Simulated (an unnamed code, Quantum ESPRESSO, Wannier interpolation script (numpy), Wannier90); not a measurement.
# 1T NiS2 monolayer: topological class of the filled bands

Do the filled bands of 1T NiS2 monolayer carry a topological index?

Program: the unnamed code. Level of theory: PBE, plane waves, spinors with spin–orbit coupling. Results are calculated unless marked as measured.

Report form: the programs' logs are mostly left out.

### Step 1. The starting structure

The cell holds 3 atoms: 1 Ni and 2 S. Its edges and angles: a = 3.142 Å, b = 3.142 Å, c = 15.640 Å, α = 90.0°, β = 90.0°, γ = 120.0°. own sheet built from covalent radii, 13 A of vacuum; start for a relaxation. Vacuum lies along c.

 

### Step 2. Coarse relaxation

The built sheet is only a guess, so atoms and in-plane cell are relaxed first, cheaply: no spin–orbit coupling and a coarse mesh. The height of the cell is held.

The input, input.yaml:

```yaml
crystal:
  lattice:
    - [3.14188, 0.0, 0.0]
    - [-1.57094, 2.720948, 0.0]
    - [0.0, 0.0, 15.64]
  atoms:
    - { symbol: Ni, position: [0.0, 0.0, 0.5] }
    - { symbol: S, position: [0.33333333, 0.66666667, 0.58448524] }
    - { symbol: S, position: [0.66666667, 0.33333333, 0.41551476] }
kpoints:
  mp_grid: { grid: [6, 6, 1] }
scf:
  occupations: { method: fermi_dirac, width: 0.05 }
  max_iter: 100
hamiltonian:
  xc: pbe
relax:
  adjacent_minimum: "off"
  f_tol: 0.05
  max_steps: 40
  cell: { fix: [c, alpha, beta] }
```

The run is started by

```bash
dft run input.yaml --threads 4 --pin off --max-ram 10240MiB --backend cpu --events-out ev --progress --plain --runs-dir out
```

The job ended after 3.7 s (4 threads of Arm Neoverse V1, shared host; peak memory 0.4 GiB).

Step by step:

```csv
step,energy less that of the first step (eV),largest force component (eV/Å),pressure (GPa),volume (Å³)
1,0.0000,0.3648,1.89,133.70
2,-0.2542,0.1999,0.37,147.06
3,-0.2713,0.1280,0.00,153.35
4,-0.2744,0.0012,-0.01,151.84
5*,-0.2772,0.0006,0.04,151.84
6,-0.2772,0.0019,0.01,152.06
7*,-0.2773,0.0019,0.01,152.06
```

Relaxation steps marked * repeat the geometry before them on a plane-wave basis chosen anew for their cell, so energy and pressure can jump there.

Forces are held to the 12 operations that the run works with; a distortion that breaks them can't arise in this run.

```csv
cell as run,before,after,change
a (Å),3.142,3.351,+6.6 %
b (Å),3.142,3.351,+6.6 %
```

The atoms that moved most (Å, along periodic axes as changes of fractional coordinates times the final cell, across vacuum about the mean position):

```csv
atom,dx,dy,dz,length
S2,0.000,0.000,-0.154,0.154
S3,0.000,0.000,0.154,0.154
```

Final coordinates:

```
Ni S
1.0
     3.35056    0.00000    0.00000
    -1.67528    2.90167    0.00000
     0.00000    0.00000   15.64000
Ni S
1 2
Direct
  0.00000 0.00000 0.50000
  0.33333 0.66667 0.57466
  0.66667 0.33333 0.42534
```

### Step 3. Relaxation

A finer mesh and a tighter force limit carry the relaxation on; a new start also renews the basis for the changed cell.

The input, input.yaml:

```yaml
crystal:
  lattice:
    - [3.3505555571, 0.0, 0.0]
    - [-1.6752777785, 2.9016662292, 0.0]
    - [0.0, 0.0, 15.64]
  atoms:
    - { symbol: Ni, position: [0.0, 0.0, 0.5] }
    - { symbol: S, position: [0.3333333333, 0.6666666667, 0.5746627657] }
    - { symbol: S, position: [0.6666666667, 0.3333333333, 0.4253372343] }
kpoints:
  mp_grid: { grid: [8, 8, 1] }
scf:
  occupations: { method: fermi_dirac, width: 0.05 }
  max_iter: 100
hamiltonian:
  xc: pbe
relax:
  adjacent_minimum: "off"
  f_tol: 0.01
  max_steps: 60
  cell: { fix: [c, alpha, beta] }
```

Wall time 2 s (4 threads); peak memory 0.4 GiB.

Little changed from the start: no atom moved by 0.005 Å and no cell edge by 0.1 %.

### Step 4. SCF on spinors, the unnamed code

Spin–orbit coupling can change the order of the bands, so the run uses two-component states.

The input, input.yaml:

```yaml
crystal:
  lattice:
    - [3.348030176, 0.0, 0.0]
    - [-1.674015088, 2.8994791851, 0.0]
    - [0.0, 0.0, 15.64]
  atoms:
    - { symbol: Ni, position: [0.0, 0.0, 0.5] }
    - { symbol: S, position: [0.3333333333, 0.6666666667, 0.5748108665] }
    - { symbol: S, position: [0.6666666667, 0.3333333333, 0.4251891335] }
kpoints:
  mp_grid: { grid: [7, 7, 1] }
  band_path:
    path:
      - [0.0, 0.0, 0.0]
      - [0.5, 0.0, 0.0]
      - [0.3333333333, 0.3333333333, 0.0]
      - [0.0, 0.0, 0.0]
    npoints: 15
scf:
  occupations: { method: fermi_dirac, width: 0.05 }
  n_extra_bands: 8
  max_iter: 120
hamiltonian:
  xc: pbe
magnetization:
  noncollinear: true
  spin_orbit: true
output:
  write_bands: true
  eigenvalues: true
checkpoint:
  write: ck
```

Run time: 14 s. Hardware: 4 threads; peak memory 0.72 GiB.

Numbers from this step:

```
Fermi energy                      : -0.7745 eV
gap, the smaller of mesh and path : 0.556 eV
```

The run, held to time reversal, converged; its Fermi energy lies at -0.77 eV on this program's zero.

### Step 5. Topological invariants

The run restarts from the converged density, follows the filled states over planes of the zone, and reads parities where the symmetry of the state allows it.

input.yaml, the sections that differ from step 4:

```yaml
kpoints:
  mp_grid: { grid: [7, 7, 1] }
checkpoint:
  read: ck
output:
  topological_invariants: true
# crystal, scf, hamiltonian, magnetization: as in step 4
```

The job ended after 15 s (4 threads; peak memory 0.78 GiB; 54 s of CPU time).

Planes of the zone:

```csv
normal,place,result
b3,centre,ν = 0
```

Odd-parity filled bands at the time-reversal-invariant points:

```csv
k,odd bands
"(0.0, 0.0, 0.0)",14
"(0.0, 0.5, 0.0)",14
"(0.5, 0.0, 0.0)",14
"(0.5, 0.5, 0.0)",14
```

The Z₂ index is 0: no edge states are protected by time reversal.

### Step 6. What came out

| Item | Value |
| --- | --- |
| direct gap between filled and empty bands | open |
| Z₂ index of the sheet | 0 |

What this shows: The Z₂ index is 0: no edge states are protected by time reversal.

[Logs and program files are shortened in this print: banners, set-up blocks, solver, clock and traceback lines can be left out without a mark of their own.]

[Logs are printed without paths, hosts, clocks, repeated set-up lines and the standing remarks that a program may print on its own settings, such as how far it seeks lower states.]

[Hosts, paths, dates, database ids (printed as entryN), source tags and the programs' standing remarks are cut or masked in the printed files.]

[Where a cell is said to come from a database of computed structures, the database is the Materials Project.]

[Lattice constants of own cells that a recipe calls measured were typed without a cited source.]

[This study's Quantum ESPRESSO runs used version 7.5.]
